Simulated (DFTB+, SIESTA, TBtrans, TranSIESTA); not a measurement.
# Transport through phenylene between two Li chains (relaxed at zero bias, lead layers held)

Which level of theory is enough for the transmission of phenylene between two Li chains (relaxed at zero bias, lead layers held)? The current runs along the third cell vector; the first and last atoms are layers of the leads.

Calculated with SIESTA 5.4.2, TranSIESTA 5.4.2, TBtrans 5.4.2, DFTB+ 25.1 and DFTB+ 25.1, with a numpy script; PBE, numerical atomic orbitals (DZP), PseudoDojo norm-conserving files converted to PSML; other levels are named step by step, in the first sound run; inputs show where later runs differ.

Report form: the programs' logs are mostly left out.

### Step 1. Set-up

The cell holds 20 atoms: 10 Li, 6 C and 4 H. Its edges and angles: a = 10.798 Å, b = 9.000 Å, c = 33.300 Å, α = 90.0°, β = 90.0°, γ = 90.0°. Regions: left electrode layer, 3 atoms (3 Li); scattering region, 14 atoms (4 Li, 6 C and 4 H); right electrode layer, 3 atoms (3 Li). Vacuum lies along a and b. The structure's axis is c.

### Step 2. Relaxing the channel

The cell was put together by a script, and a conductance hangs on how the channel binds, so the channel relaxes first, in a cell of fixed length. The input lists the atoms that are held; the electrode layers are among them, since they must match the electrode run.

File RELAX.fdf:

```
SystemLabel RELAX
NumberOfAtoms 20
NumberOfSpecies 3
%block ChemicalSpeciesLabel
  1 3 Li
  2 6 C
  3 1 H
%endblock ChemicalSpeciesLabel
LatticeConstant 1.0 Ang
%block LatticeVectors
  10.798181 0.000000 0.000000
  0.000000 9.000000 0.000000
  0.000000 0.000000 33.299652
%endblock LatticeVectors
AtomicCoordinatesFormat Ang
%block AtomicCoordinatesAndAtomicSpecies
  5.399091 4.500000 1.475000 1
  5.399091 4.500000 4.425000 1
  5.399091 4.500000 7.375000 1
  5.399091 4.500000 10.325000 1
  5.399091 4.500000 13.275000 1
  5.399091 4.500000 15.255000 2
  7.548181 4.500000 15.409048 3
  3.250000 4.500000 15.409048 3
  6.607045 4.500000 15.952413 2
  4.191136 4.500000 15.952413 2
  6.607045 4.500000 17.347239 2
  4.191136 4.500000 17.347239 2
  7.548181 4.500000 17.890604 3
  3.250000 4.500000 17.890604 3
  5.399091 4.500000 18.044652 2
  5.399091 4.500000 20.024652 1
  5.399091 4.500000 22.974652 1
  5.399091 4.500000 25.924652 1
  5.399091 4.500000 28.874652 1
  5.399091 4.500000 31.824652 1
%endblock AtomicCoordinatesAndAtomicSpecies
XC.Functional GGA
XC.Authors PBE
PAO.BasisSize DZP
PAO.EnergyShift 0.01 Ry
PAO.SplitNorm 0.15
Mesh.Cutoff 300 Ry
ElectronicTemperature 800 K
Spin non-polarized
MaxSCFIterations 100
SCF.MustConverge false
SCF.DM.Tolerance 0.0002
SCF.H.Tolerance 0.002 eV
SCF.Mixer.Method Pulay
SCF.Mixer.Weight 0.1
SCF.Mixer.History 10
WriteMullikenPop 1
PAO.Polarization.NonPerturbative true
%block kgrid.MonkhorstPack
  1 0 0 0.0
  0 1 0 0.0
  0 0 3 0.0
%endblock kgrid.MonkhorstPack
MD.TypeOfRun Broyden
MD.Steps 40
MD.MaxForceTol 0.05 eV/Ang
MD.MaxDispl 0.15 Ang
Geometry.Must.Converge false
WriteForces true
WriteMDXmol true
%block Geometry.Constraints
  atom [1 -- 3]
  atom [18 -- 20]
%endblock Geometry.Constraints
```

On the command line:

```sh
> OMP_NUM_THREADS=1 mpirun -n 2 siesta RELAX.fdf > relax.out
```

It took 6 min on 2 MPI ranks of AMD EPYC 9R45, shared host; peak memory 1.1 GiB.

Step by step:

```tsv
step	energy less that of the first step (eV)
1	0.0000
2	-0.1194
3	-0.1509
4	-0.1626
5	-0.1745
6	-0.1883
7	-0.1702
8	-0.2127
9	-0.2086
10	-0.2186
```

The atoms that moved most (Å):

```tsv
atom	dx	dy	dz	length
Li17	0.000	0.000	0.153	0.153
Li4	0.000	0.000	-0.153	0.153
Li16	0.000	0.000	0.070	0.070
Li5	0.000	0.000	-0.070	0.070
C6	0.000	0.000	-0.059	0.059
C15	0.000	0.000	0.059	0.059
H14	-0.051	0.000	-0.020	0.055
H8	-0.051	0.000	0.020	0.055
```

Final coordinates:

```cif
data_structure
_symmetry_space_group_name_H-M 'P 1'
_symmetry_Int_Tables_number 1
_cell_length_a 10.7982
_cell_length_b 9.0000
_cell_length_c 33.2997
_cell_angle_alpha 90.000
_cell_angle_beta 90.000
_cell_angle_gamma 90.000
_cell_volume 3236.18
loop_
_atom_site_label
_atom_site_type_symbol
_atom_site_fract_x
_atom_site_fract_y
_atom_site_fract_z
_atom_site_occupancy
Li1 Li 0.50000 0.50000 0.04429 1
Li2 Li 0.50000 0.50000 0.13288 1
Li3 Li 0.50000 0.50000 0.22147 1
Li4 Li 0.50000 0.50000 0.30548 1
Li5 Li 0.50000 0.50000 0.39654 1
C6 C 0.50000 0.50000 0.45634 1
H7 H 0.70375 0.50000 0.46334 1
H8 H 0.29625 0.50000 0.46334 1
C9 C 0.61205 0.50000 0.47856 1
C10 C 0.38795 0.50000 0.47856 1
C11 C 0.61205 0.50000 0.52144 1
C12 C 0.38795 0.50000 0.52144 1
H13 H 0.70375 0.50000 0.53666 1
H14 H 0.29625 0.50000 0.53666 1
C15 C 0.50000 0.50000 0.54366 1
Li16 Li 0.50000 0.50000 0.60346 1
Li17 Li 0.50000 0.50000 0.69452 1
Li18 Li 0.50000 0.50000 0.77853 1
Li19 Li 0.50000 0.50000 0.86712 1
Li20 Li 0.50000 0.50000 0.95571 1
```

This step gave:

```yaml
free_energy: -2989.3820 eV
fermi_energy: -3.616 eV
orbitals: 158
largest_force_component_on_a_free_atom: 0.03240 eV/Å
geometry_steps: 11
```

The path lists 10 of the run's 11 geometries; the energy of the last one is missing from the table. From the first geometry to the last the energy changes by -0.224 eV.

### Step 3. One principal layer of the lead

This step: PBE, numerical atomic orbitals (DZP), PseudoDojo norm-conserving files converted to PSML; periodic bulk run (SIESTA 5.4.2).

System of this step: principal layer of the lead. The cell holds 3 atoms: 3 Li. Cell: a = 10.798 Å, b = 9.000 Å, c = 8.850 Å, α = 90.0°, β = 90.0°, γ = 90.0°. Vacuum lies along a and b. The structure's axis is c.

The half-infinite leads enter through self-energies, which come from the Hamiltonian of one bulk principal layer. This run also gives the lead's Fermi level, to which the junction is matched.

File ELEC.fdf:

```
SystemLabel ELEC
NumberOfAtoms 3
NumberOfSpecies 3
%block ChemicalSpeciesLabel
  1 3 Li
  2 6 C
  3 1 H
%endblock ChemicalSpeciesLabel
LatticeConstant 1.0 Ang
%block LatticeVectors
  10.798181 0.000000 0.000000
  0.000000 9.000000 0.000000
  0.000000 0.000000 8.850000
%endblock LatticeVectors
AtomicCoordinatesFormat Ang
%block AtomicCoordinatesAndAtomicSpecies
  5.399091 4.500000 1.475000 1
  5.399091 4.500000 4.425000 1
  5.399091 4.500000 7.375000 1
%endblock AtomicCoordinatesAndAtomicSpecies
XC.Functional GGA
XC.Authors PBE
PAO.BasisSize DZP
PAO.EnergyShift 0.01 Ry
PAO.SplitNorm 0.15
Mesh.Cutoff 300 Ry
ElectronicTemperature 300 K
Spin non-polarized
MaxSCFIterations 200
SCF.MustConverge true
SCF.DM.Tolerance 0.0001
SCF.H.Tolerance 0.001 eV
SCF.Mixer.Method Pulay
SCF.Mixer.Weight 0.1
SCF.Mixer.History 10
WriteMullikenPop 1
PAO.Polarization.NonPerturbative true
%block kgrid.MonkhorstPack
  1 0 0 0.0
  0 1 0 0.0
  0 0 34 0.0
%endblock kgrid.MonkhorstPack
Diag.ParallelOverK true
TS.HS.Save true
TS.DE.Save true
```

On the command line:

```sh
> OMP_NUM_THREADS=1 mpirun -n 2 siesta ELEC.fdf > dzp.lead.out
```

It took 4.9 s on 2 MPI ranks; peak memory 0.51 GiB.

Numbers from this step:

* free energy: -584.1735 eV
* Fermi energy: -3.372 eV
* orbitals: 18
* largest coupling past the next principal layer: 0 eV

SIESTA lists orbital radii in bohr. The longest on the lead's atoms, 8.99 bohr, is 4.76 Å, so two such orbitals overlap up to 9.51 Å; the nearest atoms of layers two apart are 11.80 Å apart. The projectors of the pseudopotentials let the Hamiltonian reach a little farther than the overlap.

A principal layer may touch only the next one. The stored Hamiltonian has no element past the next layer.

### Step 4. Self-consistent junction, 0 V, case PBE, DZP

This step: PBE, numerical atomic orbitals (DZP), PseudoDojo norm-conserving files converted to PSML; open system by non-equilibrium Green functions (TranSIESTA 5.4.2).

System of this step: phenylene between two Li chains as built, then relaxed. The cell holds 20 atoms: 10 Li, 6 C and 4 H. Cell: a = 10.798 Å, b = 9.000 Å, c = 33.300 Å, α = 90.0°, β = 90.0°, γ = 90.0°. Regions: left electrode layer, 3 atoms (3 Li); scattering region, 14 atoms (4 Li, 6 C and 4 H); right electrode layer, 3 atoms (3 Li). Vacuum lies along a and b. The structure's axis is c.

The scattering region is made self-consistent with the leads attached; the density comes from a contour in the complex plane, and the charge is free to flow in or out.

File DEV.fdf:

```
SystemLabel DEV
NumberOfAtoms 20
NumberOfSpecies 3
%block ChemicalSpeciesLabel
  1 3 Li
  2 6 C
  3 1 H
%endblock ChemicalSpeciesLabel
LatticeConstant 1.0 Ang
%block LatticeVectors
  10.798181 0.000000 0.000000
  0.000000 9.000000 0.000000
  0.000000 0.000000 33.299652
%endblock LatticeVectors
AtomicCoordinatesFormat Ang
%block AtomicCoordinatesAndAtomicSpecies
  5.399091 4.500000 1.475000 1
  5.399091 4.500000 4.425000 1
  5.399091 4.500000 7.375000 1
  5.399091 4.500000 10.172332 1
  5.399091 4.500000 13.204686 1
  5.399082 4.500000 15.196096 2
  7.599239 4.500000 15.429159 3
  3.198933 4.500000 15.429154 3
  6.609003 4.500000 15.935843 2
  4.189194 4.500000 15.935853 2
  6.608995 4.500000 17.363810 2
  4.189197 4.500000 17.363799 2
  7.599242 4.500000 17.870494 3
  3.198932 4.500000 17.870498 3
  5.399085 4.500000 18.103554 2
  5.399091 4.500000 20.094966 1
  5.399091 4.500000 23.127320 1
  5.399091 4.500000 25.924652 1
  5.399091 4.500000 28.874652 1
  5.399091 4.500000 31.824652 1
%endblock AtomicCoordinatesAndAtomicSpecies
XC.Functional GGA
XC.Authors PBE
PAO.BasisSize DZP
PAO.EnergyShift 0.01 Ry
PAO.SplitNorm 0.15
Mesh.Cutoff 300 Ry
ElectronicTemperature 300 K
Spin non-polarized
MaxSCFIterations 200
SCF.MustConverge true
SCF.DM.Tolerance 0.002
SCF.H.Tolerance 0.03 eV
TS.SCF.DM.Tolerance 0.0001
TS.SCF.H.Tolerance 2.205e-04 Ry
SCF.Mixer.Method Pulay
SCF.Mixer.Weight 0.1
SCF.Mixer.History 10
WriteMullikenPop 1
PAO.Polarization.NonPerturbative true
%block kgrid.MonkhorstPack
  1 0 0 0.0
  0 1 0 0.0
  0 0 5 0.0
%endblock kgrid.MonkhorstPack
%block TS.Elecs
  Left
  Right
%endblock TS.Elecs
%block TS.Elec.Left
  HS ELEC.TSHS
  DM-init bulk
  chemical-potential Left
  semi-inf-direction -A3
  electrode-position 1
  bulk true
  Eta 0.0001 eV
  Out-of-core true
  tbt.Out-of-core false
%endblock TS.Elec.Left
%block TS.Elec.Right
  HS ELEC.TSHS
  DM-init bulk
  chemical-potential Right
  semi-inf-direction +A3
  electrode-position end -1
  bulk true
  Eta 0.0001 eV
  Out-of-core true
  tbt.Out-of-core false
%endblock TS.Elec.Right
%block TS.ChemPots
  Left
  Right
%endblock TS.ChemPots
%block TS.ChemPot.Left
  mu V/2
  contour.eq
    begin
      C-Left
      T-Left
    end
%endblock TS.ChemPot.Left
%block TS.Contour.C-Left
  part circle
  from -70.0 eV + V/2 to -10 kT + V/2
  points 40
  method g-legendre
%endblock TS.Contour.C-Left
%block TS.Contour.T-Left
  part tail
  from prev to inf
  points 10
  method g-fermi
%endblock TS.Contour.T-Left
%block TS.ChemPot.Right
  mu -V/2
  contour.eq
    begin
      C-Right
      T-Right
    end
%endblock TS.ChemPot.Right
%block TS.Contour.C-Right
  part circle
  from -70.0 eV - V/2 to -10 kT - V/2
  points 40
  method g-legendre
%endblock TS.Contour.C-Right
%block TS.Contour.T-Right
  part tail
  from prev to inf
  points 10
  method g-fermi
%endblock TS.Contour.T-Right
TS.Elecs.Neglect.Principal true
TS.Contours.Eq.Pole 2.5 eV
%block TS.Contours.nEq
  neq
%endblock TS.Contours.nEq
%block TS.Contour.nEq.neq
  part line
  from -|V|/2 - 5 kT to |V|/2 + 5 kT
  delta 0.02 eV
  method mid-rule
%endblock TS.Contour.nEq.neq
SaveElectrostaticPotential true
DM.UseSaveDM true
SolutionMethod transiesta
TS.Voltage 0 eV
TS.SCF.dQ.Converge false
TS.Contours.nEq.Eta 0.005 eV
```

On the command line:

```sh
> OMP_NUM_THREADS=1 mpirun -n 2 siesta DEV.fdf > dzp.scf0.out
```

Run time: 66 s. Hardware: 2 MPI ranks; peak memory 1 GiB.

Numbers from this step:

```yaml
orbitals: 158
excess_charge_of_the_open_region: 0.107 e
```

The open region is not held to a fixed charge; it ends 0.11 electron over neutrality, which is much: levels can be shifted.

### Step 5. Transmission at zero bias, case PBE, DZP

This step: PBE, numerical atomic orbitals (DZP), PseudoDojo norm-conserving files converted to PSML; open system by non-equilibrium Green functions (TBtrans 5.4.2).

T(E) comes from the Green function of the saved Hamiltonian with both leads attached, energy by energy.

File TBT.fdf:

```
TS.Voltage 0 eV
%block TBT.k
  1 0 0 0.0
  0 1 0 0.0
  0 0 1 0.0
%endblock TBT.k
%block TBT.Contour.line
  from -2.0125 eV to 2.0125 eV
  delta 0.025 eV
  method mid-rule
%endblock TBT.Contour.line
TBT.T.Bulk true
TBT.DOS.Gf true
TBT.T.Eig 3
TBT.Elecs.Eta 0.0001 eV
TBT.DOS.A true
TBT.Current.Orb true
%include DEV.fdf
```

On the command line:

```sh
> OMP_NUM_THREADS=1 mpirun -n 2 tbtrans TBT.fdf > dzp.tbt0.out
```

It took 1 s on 2 MPI ranks; peak memory 0.19 GiB.

Numbers from this step:

```yaml
transmission_at_the_fermi_level: 0.2628
open_channels_of_the_lead: 0.9995
conductance: 0.3487 G₀
thermopower: 96.14 μV/K
```

One spin; set to 0 where a lead has no channel. Transmission against energy, zero at the Fermi level:

```tsv
energy (eV)	transmission
-2.000	0
-1.900	0
-1.800	0
-1.700	0
-1.600	0
-1.500	0
-1.400	0
-1.300	0
-1.200	0
-1.100	0
-1.000	0
-0.900	0
-0.800	0
-0.700	3.7e-4
-0.600	0.00183
-0.500	0.00496
-0.400	0.0121
-0.300	0.0304
-0.200	0.0967
-0.100	0.640
-0.075	0.972
0.000	0.263
0.100	0.0455
0.200	0.0142
0.300	0.00561
0.400	0.00248
0.500	0.00116
0.600	5.5e-4
0.700	2.6e-4
0.800	1.1e-4
0.900	3.9e-5
1.000	6.7e-6
1.100	4.4e-7
1.200	1.5e-5
1.300	5.1e-5
1.400	1.2e-4
1.500	2.5e-4
1.600	9.5e-4
1.700	0.00194
1.800	0.00310
1.900	0.00449
2.000	0.00625
```

Mulliken DOS an atom, one spin over height of the atomic layer and energy from the Fermi level.

log10 of the mean of each cell in states/eV; the least values stand at a floor. Values, 12 rows by 8 columns:
```
 0.0 -0.9 -5.1 -2.6 -2.6 -5.1 -0.9  0.0
-0.2 -0.8 -2.6 -2.9 -2.9 -2.6 -0.8 -0.2
-0.4 -0.8 -2.3 -2.9 -2.9 -2.3 -0.8 -0.4
-0.5 -0.8 -2.3 -2.8 -2.8 -2.3 -0.8 -0.5
-0.6 -0.7 -2.1 -2.5 -2.5 -2.1 -0.7 -0.6
-0.5 -0.5 -1.3 -1.5 -1.5 -1.3 -0.5 -0.5
-0.3 -0.3 -0.6 -0.9 -0.9 -0.6 -0.3 -0.3
-0.3 -0.7 -2.3 -2.6 -2.6 -2.3 -0.7 -0.3
-1.3 -1.9 -3.7 -4.1 -4.1 -3.7 -1.9 -1.3
-4.2 -0.5  0.0  0.0  0.0  0.0 -0.5 -4.2
-4.9 -5.0 -4.8 -4.5 -4.5 -4.8 -5.0 -4.9
-5.0 -5.1 -5.1 -5.1 -5.1 -5.1 -5.1 -5.0
```
Columns: height of the atomic layer (Å) from 10.2 to 23.1 (not evenly spaced); rows upwards: energy from the Fermi level (eV) from -2 to 2.

One spin. The open channels of the lead by energy, zero at the Fermi level:

```tsv
energy (eV)	open channels of the lead
-0.800	9.4e-8
-0.700	0.998
-0.600	0.999
-0.500	0.999
-0.400	0.999
-0.300	0.999
-0.200	0.999
-0.100	0.999
0.000	0.999
0.100	1.000
0.200	1.000
0.300	1.000
0.400	1.000
0.500	1.000
0.600	1.000
0.700	1.000
0.800	1.000
0.900	1.000
1.000	1.000
1.100	1.000
1.200	1.000
1.300	0.999
1.400	0.999
1.500	2.99
1.600	2.00
1.700	2.00
1.800	2.00
1.900	2.00
2.000	2.00
```

The eigenchannel transmission by energy, zero at the Fermi level:

```tsv
energy (eV)	channel 1	channel 2	channel 3
-2.000	6.4e-16	1.1e-17	5.9e-18
-1.900	7.2e-16	1.4e-17	5.0e-18
-1.800	8.8e-16	1.8e-17	6.1e-18
-1.700	1.2e-15	2.5e-17	8.2e-18
-1.600	2.0e-15	3.7e-17	1.2e-17
-1.500	4.6e-15	6.3e-17	1.8e-17
-1.400	1.8e-14	1.3e-16	2.9e-17
-1.300	2.2e-13	3.7e-16	4.5e-17
-1.200	1.9e-12	3.4e-15	7.1e-17
-1.100	4.0e-13	3.7e-15	1.2e-16
-1.000	5.5e-13	4.3e-16	2.1e-16
-0.900	1.8e-12	3.8e-16	1.7e-16
-0.800	2.2e-11	7.9e-16	9.1e-17
-0.700	3.7e-4	1.6e-15	6.0e-17
-0.600	0.00183	1.7e-15	4.6e-17
-0.500	0.00496	1.4e-15	5.2e-17
-0.400	0.0121	1.6e-15	3.1e-17
-0.300	0.0304	1.2e-15	1.9e-16
-0.200	0.0967	9.6e-16	7.5e-16
-0.100	0.640	2.1e-15	1.2e-16
0.000	0.263	8.0e-16	7.1e-17
0.100	0.0455	1.0e-15	9.4e-17
0.200	0.0142	9.5e-16	6.2e-17
0.300	0.00561	9.1e-16	6.3e-17
0.400	0.00248	8.6e-16	8.7e-17
0.500	0.00116	8.0e-16	1.3e-16
0.600	5.5e-4	7.5e-16	2.3e-16
0.700	2.6e-4	7.0e-16	4.2e-16
0.800	1.1e-4	8.8e-16	6.6e-16
0.900	3.9e-5	2.0e-15	6.2e-16
1.000	6.7e-6	5.5e-15	5.7e-16
1.100	4.4e-7	1.7e-14	1.2e-15
1.200	1.5e-5	6.9e-14	4.6e-15
1.300	5.1e-5	3.9e-13	2.7e-14
1.400	1.2e-4	4.6e-12	3.2e-13
1.500	1.9e-4	5.2e-5	4.6e-6
1.600	8.9e-4	6.1e-5	2.1e-11
1.700	0.00182	1.2e-4	1.7e-12
1.800	0.00291	1.8e-4	4.9e-13
1.900	0.00424	2.6e-4	2.1e-13
2.000	0.00591	3.4e-4	1.2e-13
```

The conductance is 0.349 G0. That is a thermal mean; T at the Fermi level itself gives 0.263 G0. At the Fermi level one eigenchannel carries it, with T = 0.26. The thermopower is positive, since T(E) falls through the Fermi level. By hand: With G0 = 2e²/h = 77.48 µS, G = 0.349 × 77.48 µS = 27.0 µS, a resistance of 37.0 kΩ. The shot noise follows from the channels: F = ΣT(1 − T)/ΣT = 0.194 / 0.263 = 0.74.

### Step 6. The junction at zero bias, case basis SZP

This step: PBE, numerical atomic orbitals (SZP), PseudoDojo norm-conserving files converted to PSML; open system by non-equilibrium Green functions (TranSIESTA 5.4.2).

Changed here: basis SZP. A smaller basis is cheaper as a rule and a larger one more complete; the conductance shows what that is worth. The electrode was run again at this level first.

Edit DEV.fdf of step 4 so:

```diff
@@ -39,3 +39,3 @@
 XC.Authors PBE
-PAO.BasisSize DZP
+PAO.BasisSize SZP
 PAO.EnergyShift 0.01 Ry
```

On the command line:

```sh
> OMP_NUM_THREADS=1 mpirun -n 2 siesta DEV.fdf > szp.scf0.out
```

The job ended after 71 s (2 MPI ranks; peak memory 0.99 GiB).

Numbers from this step:

```yaml
orbitals: 120
excess_charge_of_the_open_region: 0.143 e
```

The open region is not held to a fixed charge; it ends 0.14 electron over neutrality, which is much: levels can be shifted. The largest force on an atom between the electrode layers and over 3 Å from them is 1.2 eV/Å.

### Step 7. T(E) at 0 V, case basis SZP

This step: PBE, numerical atomic orbitals (SZP), PseudoDojo norm-conserving files converted to PSML; open system by non-equilibrium Green functions (TBtrans 5.4.2).

TBT.fdf is that of step 5.

On the command line:

```sh
> OMP_NUM_THREADS=1 mpirun -n 2 tbtrans TBT.fdf > szp.tbt0.out
```

Wall time 0.9 s (2 MPI ranks); peak memory 0.19 GiB.

One spin; set to 0 where a lead has no channel. Transmission against energy, zero at the Fermi level:

```tsv
energy (eV)	transmission
-2.000	0
-1.900	0
-1.800	0
-1.700	0
-1.600	0
-1.500	0
-1.400	0
-1.300	0
-1.200	0
-1.100	0
-1.000	0
-0.900	0
-0.800	0
-0.700	1.6e-4
-0.600	8.7e-4
-0.500	0.00239
-0.400	0.00581
-0.300	0.0147
-0.200	0.0496
-0.100	0.536
-0.075	0.996
0.000	0.117
0.100	0.0190
0.200	0.00597
0.300	0.00237
0.400	0.00105
0.500	4.9e-4
0.600	2.3e-4
0.700	1.0e-4
0.800	4.0e-5
0.900	9.9e-6
1.000	1.5e-7
1.100	5.1e-6
1.200	2.5e-5
1.300	6.6e-5
1.400	1.4e-4
1.500	2.6e-4
1.600	4.7e-4
1.700	9.5e-4
1.800	0.00151
1.900	0.00219
2.000	0.00303
```

The conductance is 0.211 G0, 0.60 times that of the case PBE, DZP. That is a thermal mean; T at the Fermi level itself gives 0.117 G0. At the Fermi level one eigenchannel carries it, with T = 0.12. The thermopower is positive, since T(E) falls through the Fermi level.

### Step 8. The junction as a periodic cell, case GFN1-xTB

This step: GFN1-xTB Hamiltonian of the periodic cell between leads' self-energies (DFTB+ 25.1).

Changed here: GFN1-xTB. A cheaper Hamiltonian on the same geometry shows what the approximation costs. The periodic cell gives self-consistent charges, from which the Hamiltonian is then written out; one principal layer of the lead was run in the same way.

File dftb_in.hsd:

```
Geometry = GenFormat {
  <<< "geo.gen"
}
Hamiltonian = xTB {
  Method = "GFN1-xTB"
  SccTolerance = 1e-06
  MaxSccIterations = 300
  Mixer = Broyden {
    MixingParameter = 0.1
  }
  Filling = Fermi {
    Temperature [K] = 300
  }
  KPointsAndWeights = SupercellFolding {
    1 0 0
    0 1 0
    0 0 2
    0.0 0.0 0.0
  }
}
Options {
  WriteChargesAsText = Yes
}
Analysis {
  MullikenAnalysis = Yes
  PrintForces = Yes
}
ParserOptions {
  ParserVersion = 14
}
```

File geo.gen:

```
20 S
  Li C H
   1 1     5.399091     4.500000     1.475000
   2 1     5.399091     4.500000     4.425000
   3 1     5.399091     4.500000     7.375000
   4 1     5.399091     4.500000    10.172332
   5 1     5.399091     4.500000    13.204686
   6 2     5.399082     4.500000    15.196096
   7 3     7.599239     4.500000    15.429159
   8 3     3.198933     4.500000    15.429154
   9 2     6.609003     4.500000    15.935843
  10 2     4.189194     4.500000    15.935853
  11 2     6.608995     4.500000    17.363810
  12 2     4.189197     4.500000    17.363799
  13 3     7.599242     4.500000    17.870494
  14 3     3.198932     4.500000    17.870498
  15 2     5.399085     4.500000    18.103554
  16 1     5.399091     4.500000    20.094966
  17 1     5.399091     4.500000    23.127320
  18 1     5.399091     4.500000    25.924652
  19 1     5.399091     4.500000    28.874652
  20 1     5.399091     4.500000    31.824652
  0.0 0.0 0.0
  10.798181 0.000000 0.000000
  0.000000 9.000000 0.000000
  0.000000 0.000000 33.299652
```

On the command line:

```sh
> OMP_NUM_THREADS=2 dftb+ > dftb.out
```

Numbers from this step:

* Fermi energy: -9.931 eV

(Continued in part 2 of 2.)

[Logs are printed without paths, hosts, clocks, repeated set-up lines and the standing remarks that a program may print on its own settings, such as how far it seeks lower states.]

[Hosts, paths, dates, database ids (printed as entryN), source tags and the programs' standing remarks are cut or masked in the printed files.]
